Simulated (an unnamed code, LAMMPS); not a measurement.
# Amorphous 59Ga2O3-41P2O5 (mol %) (64 atoms): cost and accuracy of settings, part 2 of 3

One fixed geometry of amorphous 59Ga2O3-41P2O5 (mol %) (64 atoms) is solved on a ladder of settings. A setting counts as converged where the r.m.s. difference of forces stays under 1 % of the r.m.s. force.

unnamed code; Kohn-Sham DFT, PBE, PAW (set soft_2), plane waves.

The cell: 13 Ga, 9 P and 42 O. The quench rate of 100 K/ps far exceeds what a furnace or splat quench reaches. The network of bonds at the start is that of the classical potential that made the cell. The Brillouin zone is sampled at Γ only, in a cell whose shortest periodic width is 9 Å.

So far. Step 4 (Functional PBEsol): Forces differ from the reference by 59 meV/Å r.m.s., 5.6 % of their size; the pressure by -4.5 GPa and the gap by -0.044 eV. Step 5 (Cutoff 500 eV): Forces differ from the reference by 1.4 meV/Å r.m.s., 0.13 % of their size, well within a tolerance of 1 %; the energy by -3.7 meV/atom.

## (6) Own harder PAW set (1020 eV)

Another set of potentials is tried, to see how much of the result hangs on them. The valence count goes from 466 to 570 electrons, so the frozen core changes too. Besides, the cutoff goes from 420 to 1020 eV.

This step: Kohn-Sham DFT, PBE, PAW (dft set), plane waves (unnamed code).

Contents of input.yaml:

```yaml
crystal:
  lattice:
    - [9.17491, 0.0, 0.0]
    - [0.0, 9.17491, 0.0]
    - [0.0, 0.0, 9.17491]
  atoms:
    [... the 64 atom lines of step 3 ...]
kpoints:
  mp_grid: { grid: [1, 1, 1] }
hamiltonian:
  xc: pbe
  pseudopotentials: { kind: paw, source: dft }
scf:
  occupations: { method: fixed }
output:
  forces: true
  stress: true
  populations: true
  dos:
    method: { smearing: { sigma: 0.08 } }
    de: 0.1
    projected: { site_lists: { Ga: [Ga], O: [O], P: [P] } }
  eigenvalues: true
```

On the command line:

```sh
> dft run input.yaml --threads 4 --pin off --max-ram 8192MiB --backend cpu --events-out ev --progress --plain --runs-dir out
```

The log of the run:

```text
[...]
Crystal: 64 atoms, lattice volume = 772.335 Å³
Basis set: ecut = 1020 eV, 57243 PW (Γ), exchange–correlation on 216×216×216 points (8 copies of the dense FFT grid, shifted against one another)
Bands: 349, of which v1, the nominal top of the filled ones, is band 285 counted from 1 (284 counted from 0)
Symmetry: 1 space group operations
[...]
k-points: 1
[...]
SCF iter   1: F=—  HF=-140073.719764 eV  |F-HF|=—  |Δ(HF+E_count)|=         —  Δρ=1.69e-1  dr2=1.32e2  ethr=3.10e-3  ⟨swp⟩=5.0  Hψ=1216  notcnv=0  defer=60
[...]
SCF iter  12: F=—  HF=-140029.639783 eV  |F-HF|=—  |Δ(HF+E_count)|=   8.52e-7  Δρ=6.72e-6  dr2=2.93e-7  ethr=3.64e-10  ⟨swp⟩=2.0  Hψ=524  notcnv=0  defer=55
SCF iter  13: F=-140029.639783 eV  HF=-140029.639783 eV  |F-HF|=1.77e-8  |Δ(HF+E_count)|=   3.15e-7  Δρ=2.98e-6  dr2=5.34e-8  ethr=1.75e-11  ⟨swp⟩=18.0  Hψ=2568  notcnv=0
SCF 1 converged in 13 iterations: F = -140029.639783 eV  dr2 = 5.34e-8
[...]
SCF converged after 13 iterations
Free energy (F): -140029.639783 eV
[...]
Internal energy: -140029.639783 eV  (E = F + TS)
E sigma→0 (E₀):  -140029.639783 eV
Fermi energy:    5.915793 eV
[...]
Σ components = -140029.639783   (vs F -140029.639783, Δ=0.00e0)
--- Forces (eV/Å), atoms counted from 1 ---
  atom   1  Ga    -0.40266161     0.03809688     0.00449667
  atom   2  Ga    -0.73927018     0.04658676    -0.48224030
  atom   3  Ga    -0.57026570    -0.26463214     0.65093982
  atom   4  Ga     0.09594435     0.04468924     0.90190491
[...]
atom  64  O     -1.35944845    -0.94668823    -0.44235964
  max |Σ_I F_I| component: 5.44e-5 eV/Å
--- Stress (GPa, compression-positive) ---
       -0.886579       0.953836       1.265588
        0.953836       0.991951       2.251743
        1.265588       2.251743      -2.128272
  P = ⅓ Tr σ = -0.6743 GPa (-6.743 kbar)
--- Band table (eV) ---
[...]
--- Löwdin populations: 64 sites ---
  site symbol       q [e]
     0     Ga     19.8992
     1     Ga     19.9059
     2     Ga     19.9244
[...]
63      O      6.7474
  spilling = 0.007071 (of n_electrons = 570.000000)
```

Elapsed: 48 s, on 4 threads of Intel Xeon Platinum 8259CL at 2.50GHz (Skylake/Cascade Lake), shared host; peak memory 3.5 GiB.

Keys that differ from the reference: hamiltonian.pseudopotentials.kind = "paw" and hamiltonian.pseudopotentials.source = "dft".

Forces differ from the reference by 3.7 meV/Å r.m.s., 0.35 % of their size; the pressure by -0.031 GPa and the gap by +0.0054 eV. It took 48 s and 13 cycles; the reference's time can't be set against it, since the two runs asked for unlike analyses.

## (7) Functional BLYP

BLYP pairs Becke exchange with LYP correlation, a common choice for molecules and liquids; it tends to underbind solids.

This step: Kohn-Sham DFT, BLYP, PAW (set soft_2), plane waves (unnamed code).

input.yaml, the sections that differ from step 6:

```yaml
hamiltonian:
  xc: blyp
output:
  forces: true
  stress: true
  populations: true
  dos:
    method: { smearing: { sigma: 0.1 } }
    de: 0.1
    projected: { site_lists: { Ga: [Ga], O: [O], P: [P] } }
  eigenvalues: true
# crystal, kpoints, scf: as in step 6
```

The log of the run:

```text
[...]
Crystal: 64 atoms, lattice volume = 772.335 Å³
Basis set: ecut = 420 eV, 15203 PW (Γ), exchange–correlation on 128×128×128 points (8 copies of the dense FFT grid, shifted against one another)
Bands: 297, of which v1, the nominal top of the filled ones, is band 233 counted from 1 (232 counted from 0)
Symmetry: 1 space group operations
[...]
k-points: 1
[...]
SCF iter   1: F=—  HF=-80071.526156 eV  |F-HF|=—  |Δ(HF+E_count)|=         —  Δρ=1.69e-2  dr2=1.45e0  ethr=1.77e-3  ⟨swp⟩=5.0  Hψ=1148  notcnv=0  defer=61
[...]
SCF iter  10: F=—  HF=-80071.088592 eV  |F-HF|=—  |Δ(HF+E_count)|=   2.68e-8  Δρ=4.91e-6  dr2=1.81e-7  ethr=2.15e-11  ⟨swp⟩=21.0  Hψ=1851  notcnv=0
SCF iter  11: F=-80071.088592 eV  HF=-80071.088592 eV  |F-HF|=3.33e-9  |Δ(HF+E_count)|=   2.23e-8  Δρ=1.57e-6  dr2=1.91e-8  ethr=2.15e-11  ⟨swp⟩=4.0  Hψ=855  notcnv=0
SCF 1 converged in 11 iterations: F = -80071.088592 eV  dr2 = 1.91e-8
[...]
SCF converged after 11 iterations
Free energy (F): -80071.088592 eV
[...]
Internal energy: -80071.088592 eV  (E = F + TS)
E sigma→0 (E₀):  -80071.088592 eV
Fermi energy:    5.653822 eV
[...]
Σ components = -80071.088592   (vs F -80071.088592, Δ=0.00e0)
--- Forces (eV/Å), atoms counted from 1 ---
  atom   1  Ga    -0.52525827     0.00439571     0.00916525
  atom   2  Ga    -0.69815003    -0.09358754    -0.51071331
  atom   3  Ga    -0.56104295    -0.24932177     0.67770262
  atom   4  Ga     0.10735376     0.08825586     0.84335603
[...]
atom  64  O     -1.31125041    -0.89941175    -0.49078510
  max |Σ_I F_I| component: 3.92e-5 eV/Å
--- Stress (GPa, compression-positive) ---
        1.970826       0.965889       1.217271
        0.965891       3.852963       2.392518
        1.217255       2.392513       0.658307
  P = ⅓ Tr σ = 2.1607 GPa (21.607 kbar)
--- Band table (eV) ---
[...]
--- Löwdin populations: 64 sites ---
  site symbol       q [e]
     0     Ga     11.9138
     1     Ga     11.9175
     2     Ga     11.9325
[...]
63      O      6.7520
  spilling = 0.009064 (of n_electrons = 466.000000)
```

Wall time 13 s (4 threads); peak memory 1.1 GiB; 39 s of CPU time.

Forces differ from the reference by 49 meV/Å r.m.s., 4.7 % of their size; the pressure by +2.8 GPa and the gap by -0.0097 eV.

## (8) Cutoff 350 eV

The basis is cut, and this run measures the price in accuracy. It goes from 420 to 350 eV.

This step: Kohn-Sham DFT, PBE, PAW (set soft_2), plane waves (unnamed code).

input.yaml, the sections that differ from step 7:

```yaml
hamiltonian:
  xc: pbe
output:
  forces: true
  stress: true
  populations: true
  dos:
    method: { smearing: { sigma: 0.08 } }
    de: 0.1
    projected: { site_lists: { Ga: [Ga], O: [O], P: [P] } }
  eigenvalues: true
basis:
  ecutwfc: "350 eV"
# crystal, kpoints, scf: as in step 7
```

The log of the run:

```text
Warning: basis.ecutwfc = 350 eV is below the records' recommended 420 eV, and the density's cutoff is lower with it unless basis.ecutrho_ratio is high enough to keep the records' density cutoff: compare with a run at a higher cutoff
[...]
Crystal: 64 atoms, lattice volume = 772.335 Å³
Basis set: ecut = 350 eV, 11459 PW (Γ), exchange–correlation on 120×120×120 points (8 copies of the dense FFT grid, shifted against one another)
Bands: 297, of which v1, the nominal top of the filled ones, is band 233 counted from 1 (232 counted from 0)
Symmetry: 1 space group operations
[...]
k-points: 1
[...]
SCF iter   1: F=—  HF=-79822.690033 eV  |F-HF|=—  |Δ(HF+E_count)|=         —  Δρ=6.42e-3  dr2=1.10e-1  ethr=1.77e-3  ⟨swp⟩=5.0  Hψ=1209  notcnv=0  defer=61
[...]
SCF iter   9: F=—  HF=-79822.716450 eV  |F-HF|=—  |Δ(HF+E_count)|=   3.66e-7  Δρ=5.88e-6  dr2=2.54e-7  ethr=2.15e-10  ⟨swp⟩=3.0  Hψ=440  notcnv=0  defer=62
SCF iter  10: F=-79822.716450 eV  HF=-79822.716450 eV  |F-HF|=2.38e-8  |Δ(HF+E_count)|=   2.66e-9  Δρ=1.66e-6  dr2=2.65e-8  ethr=2.15e-11  ⟨swp⟩=18.0  Hψ=1728  notcnv=0
SCF 1 converged in 10 iterations: F = -79822.716450 eV  dr2 = 2.65e-8
[...]
SCF converged after 10 iterations
Free energy (F): -79822.716450 eV
[...]
Internal energy: -79822.716450 eV  (E = F + TS)
E sigma→0 (E₀):  -79822.716450 eV
Fermi energy:    5.389431 eV
[...]
Σ components = -79822.716450   (vs F -79822.716450, Δ=0.00e0)
--- Forces (eV/Å), atoms counted from 1 ---
  atom   1  Ga    -0.41339253     0.02997169     0.01311400
  atom   2  Ga    -0.75124569     0.04830028    -0.49320293
  atom   3  Ga    -0.57814059    -0.26522131     0.65481677
  atom   4  Ga     0.10432350     0.04165645     0.89993322
[...]
atom  64  O     -1.35758023    -0.94422705    -0.43730292
  max |Σ_I F_I| component: 3.70e-5 eV/Å
--- Stress (GPa, compression-positive) ---
       -0.949940       0.975668       1.263905
        0.975668       0.922384       2.245667
        1.263912       2.245669      -2.204204
  P = ⅓ Tr σ = -0.7439 GPa (-7.439 kbar)
--- Band table (eV) ---
[...]
--- Löwdin populations: 64 sites ---
  site symbol       q [e]
     0     Ga     11.9170
     1     Ga     11.9207
     2     Ga     11.9367
[...]
63      O      6.7441
  spilling = 0.009054 (of n_electrons = 466.000000)
```

Wall time 10 s (4 threads); peak memory 1 GiB.

The program notes that the cutoff lies under the one recommended for these potentials.

Forces differ from the reference by 9.8 meV/Å r.m.s., 0.93 % of their size, within a tolerance of 1 %; the energy by +60 meV/atom, the pressure by -0.10 GPa and the gap by -0.012 eV.

## (9) Dispersion D4

Semilocal functionals miss long-range dispersion, so a term for it is added. Such a term doesn't depend on the density, so the levels stay.

This step: Kohn-Sham DFT, PBE+D4, PAW (set soft_2), plane waves (unnamed code).

input.yaml, the sections that differ from step 8:

```yaml
hamiltonian:
  xc: pbe
  dispersion: d4
output:
  forces: true
  stress: true
  populations: intrinsic
  dos:
    method: { smearing: { sigma: 0.1 } }
    de: 0.1
    projected: { site_lists: { Ga: [Ga], O: [O], P: [P] } }
  eigenvalues: true
# crystal, kpoints, scf: as in step 8
# basis: removed
```

The log of the run:

```text
[...]
Crystal: 64 atoms, lattice volume = 772.335 Å³
Basis set: ecut = 420 eV, 15203 PW (Γ), exchange–correlation on 128×128×128 points (8 copies of the dense FFT grid, shifted against one another)
Bands: 297, of which v1, the nominal top of the filled ones, is band 233 counted from 1 (232 counted from 0)
Symmetry: 1 space group operations
[...]
k-points: 1
[...]
SCF iter   1: F=—  HF=-79840.697625 eV  |F-HF|=—  |Δ(HF+E_count)|=         —  Δρ=3.14e-3  dr2=7.10e-2  ethr=1.77e-3  ⟨swp⟩=5.0  Hψ=1161  notcnv=0  defer=61
[...]
SCF iter   9: F=—  HF=-79840.695551 eV  |F-HF|=—  |Δ(HF+E_count)|=   2.41e-7  Δρ=3.48e-6  dr2=1.07e-7  ethr=2.26e-10  ⟨swp⟩=2.0  Hψ=439  notcnv=0  defer=61
SCF iter  10: F=-79840.695551 eV  HF=-79840.695551 eV  |F-HF|=5.81e-9  |Δ(HF+E_count)|=   5.98e-8  Δρ=1.89e-6  dr2=2.80e-8  ethr=2.15e-11  ⟨swp⟩=20.0  Hψ=1770  notcnv=0
SCF 1 converged in 10 iterations: F = -79840.695551 eV  dr2 = 2.80e-8
[...]
SCF converged after 10 iterations
Free energy (F): -79840.695551 eV
[...]
Internal energy: -79840.695551 eV  (E = F + TS)
E sigma→0 (E₀):  -79840.695551 eV
Fermi energy:    5.388673 eV
[...]
Σ components = -79840.695551   (vs F -79840.695551, Δ=0.00e0)
--- Forces (eV/Å), atoms counted from 1 ---
  atom   1  Ga    -0.42521583     0.04410409     0.01202908
  atom   2  Ga    -0.72017507     0.01763117    -0.48634096
  atom   3  Ga    -0.56251070    -0.27261454     0.64713323
  atom   4  Ga     0.09948397     0.03930538     0.91068536
[...]
atom  64  O     -1.36165602    -0.94345830    -0.43109407
  max |Σ_I F_I| component: 3.71e-5 eV/Å
--- Stress (GPa, compression-positive) ---
       -3.842547       0.979021       1.259423
        0.979020      -1.948283       2.248805
        1.259430       2.248807      -5.075130
  P = ⅓ Tr σ = -3.6220 GPa (-36.220 kbar)
--- Band table (eV) ---
[...]
--- intrinsic populations: 64 sites ---
  site symbol       q [e]
     0     Ga     11.9349
     1     Ga     11.9384
     2     Ga     11.9528
[...]
63      O      6.8435
  spilling = 0.000000 (of n_electrons = 466.000000)
```

It took 13 s on 4 threads; peak memory 1.1 GiB; 38 s of CPU time.

Forces differ from the reference by 11 meV/Å r.m.s., 1.0 % of their size; the pressure by -3.0 GPa.

## (10) Support functions medium

With localised support functions most steps grow linearly with size, though the diagonalisation grows faster unless the density matrix is cut; this run measures error and cost at this size. Besides, the program derives a nominal cutoff of 464 eV for this run, against the reference's 420.

This step: Kohn-Sham DFT, PBE, PAW (set soft_2), localised support functions (medium) (unnamed code).

input.yaml, the sections that differ from step 9:

```yaml
hamiltonian:
  xc: pbe
scf:
  occupations: { method: fixed }
  eigensolver: { kind: { support_functions: { accuracy: medium } } }
  max_iter: 150
output:
  forces: true
  stress: true
  populations: true
  dos:
    method: { smearing: { sigma: 0.15 } }
    de: 0.1
    projected: { site_lists: { Ga: [Ga], O: [O], P: [P] } }
  eigenvalues: true
# crystal, kpoints: as in step 9
```

The log of the run:

```text
Warning: scf.eigensolver.kind.support_functions: disabling space-group detection — the functions' gradient is summed over unrotated k-points, so no spatial operation reduces the k-mesh or symmetrises the density; time reversal is kept, so that k and −k are solved as one point where they differ and the mesh holds both, and exact exchange and, on two spinor components, a DFT+U term hold to it where the run has them: [...]
Warning: basis.ecutwfc = 464 eV, auto-derived: no grid that the accuracy of the support functions lays serves the files at the lower one that their records recommend; a deck with other species or settings can derive another value
settings of this run that can trade accuracy for cost: scf.eigensolver.kind.support_functions [...]
[...]
Crystal: 64 atoms, lattice volume = 772.335 Å³
Basis set: ecut = 464 eV, 17461 PW (Γ), exchange–correlation on 144×144×144 points (8 copies of the dense FFT grid, shifted against one another)
Bands: 280, of which v1, the nominal top of the filled ones, is band 233 counted from 1 (232 counted from 0)
Symmetry: 1 space group operations
k-points: 1
[...]
SCF iter   1: F=—  HF=-79801.056935 eV  |F-HF|=—  |Δ(HF+E_count)|=         —  Δρ=1.22e-1  dr2=8.85e1  ethr=1.00e-1
[...]
SCF iter  16: F=—  HF=-79826.906731 eV  |F-HF|=—  |Δ(HF+E_count)|=   9.42e-4  Δρ=8.54e-6  dr2=3.71e-7  ethr=3.11e-10  κ⁻¹=2.9e-4(r=7)
SCF iter  17: F=-79826.907535 eV  HF=-79826.907535 eV  |F-HF|=3.62e-7  |Δ(HF+E_count)|=   8.04e-4  Δρ=4.13e-6  dr2=9.95e-8  ethr=7.96e-11
SCF 1 converged in 17 iterations: F = -79826.924131 eV  dr2 = 9.95e-8
[...]
output.dos: on the support functions the solved levels are converged up to 8.111 eV from the Fermi level, so that the curves end at 7.293 eV, below the run's highest bands: a larger scf.n_extra_bands or scf.max_iter (beside forces or a stress its default or more) can extend them
SCF converged after 17 iterations
Stability not checked: this state was not tested for a lower state beside it, because the mixer in use, unlike msr1, does not test its closes by its own steps (another_mixer; see scf.mixing.algorithm and scf.lower_state_search)
Free energy (F): -79826.924131 eV
[...]
Internal energy: -79826.924131 eV  (E = F + TS)
E sigma→0 (E₀):  -79826.924131 eV
Fermi energy:    5.388150 eV
[...]
Σ components = -79826.924131   (vs F -79826.924131, Δ=0.00e0)
--- Forces (eV/Å), atoms counted from 1 ---
  atom   1  Ga    -0.39852342     0.03896294     0.00768989
  atom   2  Ga    -0.73665049     0.04889676    -0.47743370
  atom   3  Ga    -0.56945384    -0.26549464     0.65149317
  atom   4  Ga     0.09386288     0.04254311     0.89970725
[...]
atom  64  O     -1.36270525    -0.94589583    -0.44060782
  max |Σ_I F_I| component: 1.65e-3 eV/Å
--- Stress (GPa, compression-positive) ---
       -0.861755       0.955861       1.265375
        0.955861       1.009176       2.250936
        1.265385       2.250939      -2.096983
  P = ⅓ Tr σ = -0.6499 GPa (-6.499 kbar)
--- Band table (eV) ---
[...]
--- Löwdin populations: 64 sites ---
  site symbol       q [e]
     0     Ga     11.9216
     1     Ga     11.9252
     2     Ga     11.9412
[...]
63      O      6.7392
  spilling = 0.009251 (of n_electrons = 466.000000)
[...]
```

The job ended after 3.9 min (4 threads; peak memory 2.4 GiB; 14 min of CPU time).

The program notes that the band table was not solved further than the SCF left it and it switched symmetry off.

Keys that differ from the reference: support_functions.accuracy = "medium" and scf.max_iter = 150.

Forces differ from the reference by 1.3 meV/Å r.m.s., 0.13 % of their size, well within a tolerance of 1 %; the energy by -5.5 meV/atom. It took 3.9 min and 17 cycles; the reference's time can't be set against it, since the two runs asked for unlike analyses.

## (11) Functional RPBE

This functional strengthens the gradient correction of exchange, which tends to weaken binding against PBE.

This step: Kohn-Sham DFT, RPBE, PAW (set soft_2), plane waves (unnamed code).

input.yaml, the sections that differ from step 10:

```yaml
hamiltonian:
  xc: rpbe
scf:
  occupations: { method: fixed }
output:
  forces: true
  stress: true
  populations: true
  dos:
    method: { smearing: { sigma: 0.1 } }
    de: 0.1
    projected: { site_lists: { Ga: [Ga], O: [O], P: [P] } }
  eigenvalues: true
# crystal, kpoints: as in step 10
```

The log of the run:

```text
[...]
Crystal: 64 atoms, lattice volume = 772.335 Å³
Basis set: ecut = 420 eV, 15203 PW (Γ), exchange–correlation on 128×128×128 points (8 copies of the dense FFT grid, shifted against one another)
Bands: 297, of which v1, the nominal top of the filled ones, is band 233 counted from 1 (232 counted from 0)
Symmetry: 1 space group operations
[...]
k-points: 1
[...]
SCF iter   1: F=—  HF=-80001.549798 eV  |F-HF|=—  |Δ(HF+E_count)|=         —  Δρ=6.07e-3  dr2=2.54e-1  ethr=1.77e-3  ⟨swp⟩=5.0  Hψ=1165  notcnv=0  defer=61
[...]
SCF iter   9: F=—  HF=-80001.512693 eV  |F-HF|=—  |Δ(HF+E_count)|=   6.68e-7  Δρ=5.77e-6  dr2=2.30e-7  ethr=1.63e-10  ⟨swp⟩=2.0  Hψ=467  notcnv=0  defer=62
SCF iter  10: F=-80001.512693 eV  HF=-80001.512693 eV  |F-HF|=2.85e-8  |Δ(HF+E_count)|=   9.05e-8  Δρ=1.73e-6  dr2=2.61e-8  ethr=2.15e-11  ⟨swp⟩=20.0  Hψ=1770  notcnv=0
SCF 1 converged in 10 iterations: F = -80001.512693 eV  dr2 = 2.61e-8
[...]
SCF converged after 10 iterations
Free energy (F): -80001.512693 eV
[...]
Internal energy: -80001.512693 eV  (E = F + TS)
E sigma→0 (E₀):  -80001.512693 eV
Fermi energy:    5.561129 eV
[...]
Σ components = -80001.512693   (vs F -80001.512693, Δ=0.00e0)
--- Forces (eV/Å), atoms counted from 1 ---
  atom   1  Ga    -0.35942816     0.03027739     0.00371922
  atom   2  Ga    -0.73573443     0.06272738    -0.44651990
  atom   3  Ga    -0.62597355    -0.25189896     0.60717440
  atom   4  Ga     0.07604064     0.07345814     0.89093068
[...]
atom  64  O     -1.46969795    -0.93958797    -0.52726466
  max |Σ_I F_I| component: 8.42e-5 eV/Å
--- Stress (GPa, compression-positive) ---
        3.114887       0.993691       1.219570
        0.993690       4.915202       2.292503
        1.219578       2.292505       1.840996
  P = ⅓ Tr σ = 3.2904 GPa (32.904 kbar)
--- Band table (eV) ---
[...]
--- Löwdin populations: 64 sites ---
  site symbol       q [e]
     0     Ga     11.8943
     1     Ga     11.8960
     2     Ga     11.9140
[...]
63      O      6.7495
  spilling = 0.009234 (of n_electrons = 466.000000)
```

Elapsed: 12 s, on 4 threads; peak memory 1.1 GiB; 36 s of CPU time.

Forces differ from the reference by 56 meV/Å r.m.s., 5.4 % of their size; the pressure by +3.9 GPa and the gap by +0.092 eV.

[end of part 2 of 3]

[Logs are printed without paths, hosts, clocks, repeated set-up lines and the standing remarks that a program may print on its own settings, such as how far it seeks lower states.]

[Hosts, paths, dates, database ids (printed as entryN), source tags and the programs' standing remarks are cut or masked in the printed files.]
